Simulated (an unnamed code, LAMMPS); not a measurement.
# Molecular dynamics of a frame of liquid (Rb,Li,Cs)Br from 1400 K, run at 600 K (130 atoms), part 2 of 2

Aim: follow a frame of liquid (Rb,Li,Cs)Br from 1400 K, run at 600 K (130 atoms) for a short time with forces from DFT, then look at structure and electrons in the last frame.

unnamed code; Kohn-Sham DFT, PBE, PAW (set soft_2), plane waves.

The cell: 11 Rb, 26 Li, 28 Cs and 65 Br. The starting topology of bonds comes from the classical model. The cell was made at 1400 K but the dynamics is set to 600 K: the trajectory isn't one at 1400 K. The ion parameters were fitted for water, not for melts. The Brillouin zone is sampled at Γ only, in a cell whose shortest periodic width is 19 Å.

So far. Step 3 (Dynamics started at 600 K): Over the second half of 59 fs the temperature averages 803 K, rising from about 766 to 835 K (means over the first and last quarter of that half). The conserved energy stays within 0.0086 meV/atom, peak to peak. From first frame to last Li has the largest mean square displacement, 0.57 Å² at the end; the farthest move is 1.34 Å. The mean temperature of 803 K lies well off the 600 K of the input, so the thermostat hasn't yet brought the run to equilibrium.

### Step 4. Distances and neighbours late in the run

The g(r) is a mean over the second half; what follows it is taken at the last frame.

Density 2.60 g/cm³, 49.36 Å³ an atom.

Mean of 16 frames. Pair distribution functions g(r), in bins of 0.2 Å:

```tsv
r (Å)	total	Br-Br	Br-Cs	Br-Li	Br-Rb	Cs-Cs	Cs-Li
2.00	0.01	0.00	0.00	0.07	0.00	0.00	0.00
2.20	0.48	0.00	0.00	2.42	0.00	0.00	0.00
2.40	1.27	0.00	0.00	6.37	0.00	0.00	0.00
2.60	1.13	0.00	0.00	5.63	0.00	0.00	0.00
2.80	0.41	0.00	0.00	1.95	0.00	0.00	0.00
3.00	0.42	0.00	0.36	1.00	1.42	0.00	0.00
3.20	1.01	0.05	2.63	0.62	3.33	0.00	0.00
3.40	1.08	0.06	3.24	0.70	2.33	0.00	0.07
3.60	1.10	0.01	2.67	0.36	3.44	0.36	0.34
3.80	1.24	1.20	2.20	0.42	2.48	0.57	0.64
4.00	1.02	1.45	1.22	0.51	0.97	0.00	0.90
4.20	1.07	1.79	0.82	0.53	0.92	0.78	1.22
4.40	1.07	1.61	0.78	0.51	0.93	1.35	1.72
4.60	1.14	1.79	0.69	0.59	0.50	0.89	1.35
4.80	0.98	1.23	0.58	0.44	0.29	2.50	1.77
5.00	1.04	1.27	0.74	0.79	0.44	1.42	1.65
5.20	1.09	1.41	0.62	0.66	0.52	1.00	2.21
5.40	1.01	0.68	0.76	1.04	0.86	1.67	1.67
5.60	1.03	0.97	0.93	1.10	0.30	0.85	1.81
5.80	0.87	0.93	0.89	1.05	0.63	0.94	1.01
6.00	0.89	0.91	0.77	1.22	0.61	0.66	1.05
6.20	1.04	1.32	0.80	1.16	1.31	0.93	0.81
6.40	1.08	1.06	1.19	1.42	0.97	0.83	0.88
6.60	1.01	0.86	0.97	1.17	0.99	1.88	0.88
6.80	0.88	0.67	1.10	1.05	1.15	0.42	0.78
7.00	0.92	0.84	1.12	1.03	0.76	0.98	0.99
7.20	1.09	0.75	1.46	1.06	1.54	0.85	0.95
7.40	1.04	1.07	1.29	0.86	1.19	1.12	0.91
```

Bonds by pair of elements; cutoffs follow the first minimum of g(r), held within bounds set by covalent radii, and pairs that aren't listed don't count as bonded:

```tsv
pair A-B	cutoff (Å)	bonds	mean length (Å)	spread (Å)	shortest (Å)	B about A	A about B
Br-Cs	4.26	119	3.63	0.288	3.09	1.83	4.25
Br-Li	3.12	74	2.53	0.206	2.02	1.14	2.85
Br-Rb	3.98	46	3.5	0.263	3.02	0.708	4.18
```

The cutoffs for Br-Cs and Br-Rb fall short of the minimum of g(r), so counts run low and odd coordinations can be artefacts.

How many atoms have how many bonded neighbours:

```tsv
element	mean	1	2	3	4	5	6
Br	3.68	1	3	23	27	11	0
Cs	4.25	0	1	4	11	11	1
Li	2.85	1	2	23	0	0	0
Rb	4.18	0	1	2	4	2	2
```

Bond angles, per cent of each kind in bins of 5°:

```tsv
angle (°)	Br-Cs-Br	Cs-Br-Li	Cs-Br-Cs	Br-Rb-Br	Br-Li-Br
50–55	0.5	0.0	0.0	0.0	0.0
55–60	0.5	0.9	1.2	0.0	0.0
60–65	3.4	0.0	1.2	4.9	0.0
65–70	4.9	2.6	2.4	3.7	0.0
70–75	6.9	0.9	3.5	8.6	0.0
75–80	5.4	1.8	8.2	6.2	0.0
80–85	8.3	7.0	11.8	6.2	0.0
85–90	6.4	7.9	16.5	7.4	1.4
90–95	3.9	9.7	7.1	7.4	5.6
95–100	8.8	8.8	4.7	6.2	8.5
100–105	7.8	6.1	4.7	9.9	15.5
105–110	2.9	10.5	4.7	3.7	9.9
110–115	5.4	5.3	3.5	2.5	15.5
115–120	6.9	7.0	5.9	2.5	8.5
120–125	6.4	2.6	1.2	6.2	11.3
125–130	1.0	5.3	3.5	6.2	8.5
130–135	3.4	5.3	3.5	4.9	4.2
135–140	5.4	5.3	2.4	1.2	2.8
140–145	2.9	3.5	3.5	2.5	2.8
145–150	1.0	2.6	2.4	2.5	2.8
150–155	1.5	1.8	3.5	2.5	1.4
155–160	2.5	2.6	2.4	0.0	0.0
160–165	1.5	1.8	1.2	1.2	1.4
165–170	1.0	0.9	0.0	2.5	0.0
170–175	1.0	0.0	0.0	1.2	0.0
175–180	0.5	0.0	1.2	0.0	0.0
```

Bond angles (no mean is given where the spread exceeds 20°):

```tsv
angle	count	mean (°)	spread (°)
Br-Cs-Br	204	-	-
Cs-Br-Li	114	-	-
Cs-Br-Cs	85	-	-
Br-Rb-Br	81	-	-
Br-Li-Br	71	115	15.5
```

Bond length by coordination (bonds to H left out):

```tsv
element	coordination	atoms	mean bond length (Å)
Br	1	1	3.58
Br	2	3	2.79
Br	3	23	3.22
Br	4	27	3.25
Br	5	11	3.40
Cs	2	1	3.53
Cs	3	4	3.49
Cs	4	11	3.62
Cs	5	11	3.67
Cs	6	1	3.65
Li	1	1	2.54
Li	2	2	2.30
Li	3	23	2.54
Rb	2	1	3.24
Rb	3	2	3.55
Rb	4	4	3.44
Rb	5	2	3.57
Rb	6	2	3.54
```

### Step 5. Single point at the last frame

The last frame is solved once more, with the analyses that the dynamics left out.

File input.yaml:

```yaml
crystal:
  lattice:
    - [18.5827, 0.0, 0.0]
    - [0.0, 18.5827, 0.0]
    - [0.0, 0.0, 18.5827]
  atoms:
    - { symbol: Rb, position: [0.51361, 0.21536, 0.22723] }
    - { symbol: Rb, position: [0.39627, 0.53549, 0.13907] }
    - { symbol: Rb, position: [0.2408, 0.04603, 0.49449] }
    - { symbol: Rb, position: [0.89988, 0.68334, 0.62678] }
    - { symbol: Rb, position: [0.4743, 0.84812, 0.60737] }
    - { symbol: Rb, position: [0.19317, 0.27019, 0.20725] }
    - { symbol: Rb, position: [0.9228, 0.67517, 0.18055] }
    - { symbol: Rb, position: [0.64578, 0.24039, 0.02393] }
    - { symbol: Rb, position: [0.5616, 0.09662, 0.44077] }
    - { symbol: Rb, position: [0.84789, 0.88751, 0.36073] }
    - { symbol: Rb, position: [0.69513, 0.80492, 0.08691] }
    - { symbol: Li, position: [0.71439, 0.99033, 0.60291] }
    - { symbol: Li, position: [0.93262, 0.09915, 0.56019] }
    - { symbol: Li, position: [0.19225, 0.47593, 0.8344] }
    - { symbol: Li, position: [0.22555, 0.66769, 0.93381] }
    - { symbol: Li, position: [0.08215, 0.31907, 0.95439] }
    - { symbol: Li, position: [0.61195, 0.6181, 0.71699] }
    - { symbol: Li, position: [0.33904, 0.99171, 0.76287] }
    - { symbol: Li, position: [0.0659, 0.7998, 0.25521] }
    - { symbol: Li, position: [0.3376, 0.31741, 0.01956] }
    - { symbol: Li, position: [0.96307, 0.65114, 0.442] }
    - { symbol: Li, position: [0.4934, 0.10574, 0.65693] }
    - { symbol: Li, position: [0.19522, 0.0411, 0.68606] }
    - { symbol: Li, position: [0.98098, 0.05605, 0.36166] }
    - { symbol: Li, position: [0.42521, 0.86375, 0.41376] }
    - { symbol: Li, position: [0.94504, 0.32161, 0.39514] }
    - { symbol: Li, position: [0.34536, 0.25229, 0.52742] }
    - { symbol: Li, position: [0.13195, 0.90727, 0.86902] }
    - { symbol: Li, position: [0.96602, 0.26642, 0.19361] }
    - { symbol: Li, position: [0.82237, 0.482, 0.30261] }
    - { symbol: Li, position: [0.69629, 0.63407, 0.84182] }
    - { symbol: Li, position: [0.33785, 0.36542, 0.3648] }
    [... 92 atom lines left out ...]
    - { symbol: Br, position: [0.98665, 0.77971, 0.37755] }
    - { symbol: Br, position: [0.21648, 0.92866, 0.60991] }
    - { symbol: Br, position: [0.27685, 0.15765, 0.06692] }
    - { symbol: Br, position: [0.70804, 0.91757, 0.48689] }
    - { symbol: Br, position: [0.29997, 0.67521, 0.03209] }
    - { symbol: Br, position: [0.82273, 0.73437, 0.48336] }
kpoints:
  mp_grid: { grid: [1, 1, 1] }
hamiltonian:
  xc: pbe
scf:
  occupations: { method: gaussian, width: 0.025 }
output:
  forces: true
  stress: true
  populations: true
  dos:
    method: { smearing: { sigma: 0.1 } }
    de: 0.1
    projected: { site_lists: { Br: [Br], Cs: [Cs], Li: [Li], Rb: [Rb] } }
  eigenvalues: true
  write_density: true
  write_potential: true
  volumetric_format: npy
```

The run is started by

```sh
$ dft run input.yaml --threads 8 --pin off --max-ram 15872MiB --backend cpu --events-out ev --progress --plain --runs-dir out
```

Numbers of over 12 decimals in the logs are rounded to 6 here.

What it wrote:

```text
[...]
Crystal: 130 atoms, lattice volume = 6416.917 Å³
Basis set: ecut = 420 eV, 125183 PW (Γ), exchange–correlation on 250×250×250 points (8 copies of the dense FFT grid, shifted against one another)
Bands: 572, of which v1, the nominal top of the filled ones, is band 442 counted from 1 (441 counted from 0)
Symmetry: 1 space group operations
[...]
k-points: 1
[...]
SCF iter   1: F=—  HF=-381145.783367 eV  |F-HF|=—  |Δ(HF+E_count)|=         —  Δρ=8.82e-4  dr2=2.08e-1  ethr=1.77e-3  ⟨swp⟩=7.0  Hψ=2473  notcnv=0  defer=114
[...]
SCF iter   8: F=-381145.693403 eV  HF=-381145.693403 eV  |F-HF|=4.66e-10  |Δ(HF+E_count)|=   7.46e-8  Δρ=2.76e-7  dr2=1.01e-8  ethr=1.13e-11  ⟨swp⟩=26.0  Hψ=6088  notcnv=0
SCF 1 converged in 8 iterations: F = -381145.693403 eV  dr2 = 1.01e-8
[...]
WARN: The input density's exchange-correlation potential varies sharply where the density is thin. Do not read a vacuum level from v_tot or v_xc, or from such a field of the output density. On a cell that repeats whose density bears no net charge and no dipole along the vacuum's axis use v_es (v_loc + v_h of the components); [...]
SCF converged after 8 iterations
Free energy (F): -381145.693403 eV
[...]
Internal energy: -381145.693403 eV  (E = F + TS)
E sigma→0 (E₀):  -381145.693403 eV
Fermi energy:    1.836866 eV
[...]
--- Forces (eV/Å), atoms counted from 1 ---
  atom   1  Rb    -0.00890502     0.07224963    -0.13154214
  atom   2  Rb     0.13884648    -0.04402637     0.27165054
  atom   3  Rb     0.01635798     0.48727391    -0.34907495
  atom   4  Rb    -0.15068078    -0.13164337     0.26612808
  atom   5  Rb    -0.13371842     0.35277951    -0.02222997
  atom   6  Rb     0.05601489    -0.10976853    -0.01383037
  atom   7  Rb     0.09240879     0.22196276    -0.26488766
  atom   8  Rb     0.20689496    -0.09881134     0.25577379
  atom   9  Rb     0.28890755     0.07695612    -0.15724529
  atom  10  Rb     0.29721206     0.45231600     0.24009637
  atom  11  Rb     0.25404695    -0.12667045    -0.42092533
  atom  12  Li    -0.02459037     0.30084181    -0.65898377
  atom  13  Li     0.51993982     0.25747695     0.55862717
  atom  14  Li    -0.61491347    -0.47643254    -0.09349272
[...]
atom 129  Br     0.41698218    -0.50524173     0.31979819
  atom 130  Br     0.28311135    -0.45384330    -0.21603556
  max |Σ_I F_I| component: 4.85e-5 eV/Å
--- Stress (GPa, compression-positive) ---
        0.171683      -0.152137      -0.058820
       -0.152138       0.142102      -0.017560
       -0.058820      -0.017560       0.173771
  P = ⅓ Tr σ = 0.1625 GPa (1.625 kbar)
--- Band table (eV) ---
[...]
--- Löwdin populations: 130 sites ---
  site symbol       q [e]
     0     Rb      8.2359
     1     Rb      8.2132
     2     Rb      8.2278
[...]
129     Br      7.6774
  spilling = 0.005134 (of n_electrons = 884.000000)
```

Elapsed: 84 s, on 8 threads of Arm Neoverse V2, shared host; peak memory 8.5 GiB.

The program notes that the exchange-correlation potential is rough where the density is thin.

Read from the output:

```
free energy                                      : -381145.6934 eV
free energy per atom                             : -2931.8899 eV/atom
SCF cycles                                       : 8
pressure                                         : 0.1625 GPa
r.m.s. force component                           : 0.367 eV/Å
longest force                                    : 2.642 eV/Å
Fermi energy                                     : 1.837 eV
gap (highest filled to lowest empty level) : 2.659 eV
spilling of the projection                       : 0.005134
```

Length of the force by element:

```tsv
element	coordination	atoms	mean length of the force (eV/Å)	spread	least	most
Br	all	65	0.519	0.388	0.057	2.64
Cs	all	28	0.421	0.240	0.109	1.09
Li	all	26	0.681	0.434	0.277	2.46
Rb	all	11	0.366	0.147	0.124	0.600
```

Löwdin charges by element (they lack the spilled electrons, 0.035 e an atom on average):

```tsv
element	coordination	atoms	mean charge (e)	spread	least	most
Br	all	65	-0.674	0.0291	-0.755	-0.594
Cs	all	28	0.806	0.014	0.771	0.839
Li	all	26	0.665	0.0195	0.639	0.733
Rb	all	11	0.770	0.0224	0.732	0.815
```

States in the cell by windows of 1 eV, zero at the Fermi level; the larger projections on atomic orbitals stand beside the total:

```tsv
from (eV)	to (eV)	total	Br p	Cs p	Cs s	Br s	Rb p
-18	-16	0.0	0.0	0.0	0.0	0.0	0.0
-16	-15	24.0	0.0	0.1	0.5	22.0	0.0
-15	-14	83.4	0.1	0.3	1.4	77.9	0.4
-14	-13	22.6	0.0	0.1	0.4	21.5	0.1
-13	-12	11.6	0.0	0.0	0.0	0.0	11.5
-12	-11	47.1	0.3	0.1	0.0	0.4	46.1
-11	-10	7.7	0.1	0.3	0.0	0.1	7.2
-10	-9	100.1	1.4	97.8	0.2	0.4	0.1
-9	-8	67.6	1.0	66.0	0.1	0.3	0.0
-8	-5	0.0	0.0	0.0	0.0	0.0	0.0
-5	-4	8.0	7.3	0.0	0.0	0.0	0.0
-4	-3	131.9	123.3	1.0	1.7	0.3	0.1
-3	-2	199.0	191.5	1.3	1.6	0.2	0.3
-2	-1	51.1	49.7	0.2	0.3	0.0	0.0
-1	1	0.0	0.0	0.0	0.0	0.0	0.0
1	2	6.5	0.3	0.0	2.5	0.5	0.0
2	3	41.4	2.3	0.2	14.2	2.1	0.0
3	4	126.0	3.0	0.2	14.0	1.7	0.0
```

Between -26 and -18 eV lie 56 more states.

The stored curve holds about 810 of the 884 electrons; the rest, give or take the few that broadening carries across the Fermi level, lie in deeper levels below its range.

The levels nearest the highest filled one (over half full), pooled over k-points and spins:

```tsv
level less the highest filled one (eV)	occupation
-0.308	2
-0.264	2
-0.255	2
-0.244	2
-0.135	2
0	2
2.66	0
3.12	0
3.24	0
3.29	0
3.43	0
3.54	0
```

Electrostatic potential energy in the ac plane at fractional y = 0.263, with atoms of Rb and Li and Cs and Br within 0.2 Å of it. With pseudopotentials it is smooth inside the atoms' cores, unlike the true potential.

Values in eV, 13 rows by 16 columns, each cell a mean:
```
  4   2   5   6   4   2   3   4   4   2  -4   3   6   7   7   6
  1   5   5   5   5   4   4   3   5   5 -20 -10   6   6   6   5
  1   4  -3  -1   4   4  -3 -12   0   5  -4   1   6   6   5   5
  5   0 -21 -17   3   4  -9 -21  -4   5   6   6   6   6   5   5
  6   4  -2   0   4   5   4   2   4   5   6   6   6   6   5   5
  5   6   6   5   3  -6  -6 -18   4   4   4   5   6   6   6   6
 -4   5   7   5  -2  -9   0  -3   4   0 -10   1   5   6   6   6
  6   7   7  -3 -28  -1   6   5   4   1  -5   2   5   5   3   3
-16   3   5   5   3   6   6   5   4   4   3   1   3   5   4  -3
-15   2  -4  -9   3   6   6   1  -4   4   5   1  -1   5   5  -4
  1   4 -13 -22   1   5   5   1  -3   4   5   5   5   5   2 -17
  3   4   4   3   4   4   4   4   4   3   2   4   6   7   6   4
  5   4   6   6   4   0   3   4   3  -6 -26  -2   5   7   7   6
```
Columns run along a (18.6 Å; values clipped at the 3rd and 97th percentile), rows up along c (18.6 Å). Atoms in or near the plane, at fractional coordinates: Rb at (0.19, 0.21), Li at (0.35, 0.53), Li at (0.97, 0.19), Cs at (0.17, 0.73), Br at (0.27, 0.42), Br at (0.67, 0.86), Br at (0.02, 0.30).

Valence density in the ac plane at fractional y = 0.263, with atoms of Rb and Li and Cs and Br within 0.2 Å of it. It is the smooth field of the valence electrons, not physical close to the nuclei.

Values in e/Å³, 13 rows by 16 columns, each cell a mean:
```
0.0 0.0 0.0 0.0 0.0 0.0 0.0 0.0 0.0 0.1 0.4 0.1 0.0 0.0 0.0 0.0
0.4 0.1 0.0 0.0 0.0 0.0 0.0 0.0 0.0 0.1 0.8 0.6 0.0 0.0 0.0 0.1
0.4 0.1 0.3 0.2 0.0 0.0 0.2 0.5 0.1 0.1 0.4 0.3 0.0 0.0 0.0 0.1
0.0 0.1 0.8 0.7 0.0 0.0 0.5 0.8 0.2 0.0 0.0 0.0 0.0 0.0 0.0 0.0
0.0 0.0 0.2 0.2 0.0 0.0 0.1 0.1 0.0 0.0 0.0 0.0 0.0 0.0 0.0 0.0
0.1 0.1 0.0 0.0 0.0 0.5 0.5 0.8 0.1 0.0 0.0 0.0 0.0 0.0 0.0 0.0
0.6 0.2 0.0 0.1 0.3 1.0 0.2 0.4 0.1 0.1 0.5 0.1 0.0 0.0 0.0 0.1
0.1 0.0 0.0 0.4 0.9 0.3 0.0 0.0 0.0 0.1 0.4 0.1 0.0 0.0 0.0 0.0
0.7 0.2 0.0 0.1 0.2 0.1 0.0 0.0 0.0 0.0 0.2 0.3 0.0 0.0 0.0 0.4
0.7 0.2 0.3 0.6 0.0 0.0 0.0 0.1 0.3 0.0 0.1 0.1 0.0 0.0 0.0 0.4
0.1 0.0 0.8 1.3 0.1 0.0 0.0 0.1 0.3 0.1 0.1 0.0 0.0 0.1 0.1 1.8
0.2 0.2 0.0 0.0 0.0 0.0 0.0 0.0 0.0 0.1 0.1 0.0 0.0 0.0 0.0 0.0
0.1 0.1 0.0 0.0 0.0 0.0 0.0 0.0 0.0 0.4 1.6 0.2 0.0 0.0 0.0 0.0
```
Columns run along a (18.6 Å), rows up along c (18.6 Å). Atoms in or near the plane, at fractional coordinates: Rb at (0.19, 0.21), Li at (0.35, 0.53), Li at (0.97, 0.19), Cs at (0.17, 0.73), Br at (0.27, 0.42), Br at (0.67, 0.86), Br at (0.02, 0.30).

Mean Löwdin charges: Br -0.67, Cs +0.81, Li +0.66, Rb +0.77 e (they miss 0.51 % of the electrons, so they add up to more than the cell's charge). The largest share in the top eV of filled states is Br p (98 % of the projected weight), and in the lowest eV of empty states Cs s (46 % of the projected weight).

A closer look about Br94, whose charge lies farthest from its element's mean: 18 atoms, nearest first, numbered in the order of the input, with positions taken from that point.

```tsv
atom	x	y	z	distance (Å)	bonds	Löwdin charge (e)	Fx	Fy	Fz (eV/Å)
Br94	0.00	0.00	0.00	0.00	1	-0.75	0.19	-0.04	0.02
Cs48	3.23	0.96	1.19	3.58	4	0.81	0.11	0.09	-0.06
Rb1	-1.08	3.50	1.90	4.12	4	0.76	-0.01	0.07	-0.13
Cs59	-1.29	-3.71	2.21	4.50	3	0.83	-0.21	0.26	-0.04
Rb8	1.38	3.96	-1.88	4.60	2	0.82	0.21	-0.10	0.26
Br102	-2.72	1.44	3.52	4.68	3	-0.73	-0.02	-0.17	0.15
Rb11	2.30	-4.13	-0.71	4.78	4	0.76	0.25	-0.13	-0.42
Cs65	0.20	-2.32	-4.90	5.42	5	0.81	-0.05	-0.09	-0.04
Br78	2.23	3.29	4.10	5.71	5	-0.67	0.18	-0.47	-0.76
Cs56	-3.29	-3.95	-2.69	5.80	3	0.82	-0.08	0.16	0.16
Cs47	-5.42	0.06	2.15	5.83	4	0.81	-0.21	0.02	-0.15
Br88	1.06	5.82	0.96	5.99	4	-0.70	0.28	0.03	0.00
Rb9	-0.18	1.29	5.87	6.01	5	0.76	0.29	0.08	-0.16
Br119	-5.13	-3.10	0.53	6.01	5	-0.66	0.18	0.73	-0.14
Br68	3.40	-3.10	-3.92	6.04	3	-0.74	-0.15	0.13	0.12
Br98	-0.30	-6.06	0.13	6.07	3	-0.71	-0.12	0.05	-0.26
Br127	-5.47	2.43	-1.08	6.08	3	-0.69	0.05	0.43	-0.27
Br71	5.38	2.25	-2.01	6.17	3	-0.74	-0.28	0.06	-0.01
```

The column of bonds counts only the pairs Br-Cs within 4.26 Å, Br-Li within 3.12 Å, Br-Rb within 3.98 Å; other neighbours, such as metal atoms beside each other in a compound, aren't counted, and periodic images can show an atom twice.

### Step 6. What came out

```json
{"mean temperature, second half": "802.7 K", "temperature swing, second half": "26.25 K", "slope of the conserved energy against time, by least squares": "-0.1346 meV/atom/ps", "free energy per atom": "-2931.8899 eV/atom", "pressure": "0.1625 GPa", "r.m.s. force component": "0.367 eV/Å", "gap (highest filled to lowest empty level)": "2.659 eV", "wall time of the 2 DFT runs": "28 min"}
```

**Reading.** Over the second half of 59 fs the temperature averages 803 K, rising from about 766 to 835 K (means over the first and last quarter of that half). The conserved energy stays within 0.0086 meV/atom, peak to peak. The mean temperature of 803 K lies well off the 600 K of the input, so the thermostat hasn't yet brought the run to equilibrium. The run spans 0.06 ps, too short for its means to be equilibrium values. The highest filled and lowest empty levels differ by 2.66 eV (at Γ alone); a semilocal functional tends to put such gaps too low. In a disordered cell it changes from sample to sample and from frame to frame.

**Limits.** The pressure of a single frame lacks the kinetic term, about 0.22 GPa here.

[Logs are printed without paths, hosts, clocks, repeated set-up lines and the standing remarks that a program may print on its own settings, such as how far it seeks lower states.]

[Hosts, paths, dates, database ids (printed as entryN), source tags and the programs' standing remarks are cut or masked in the printed files.]
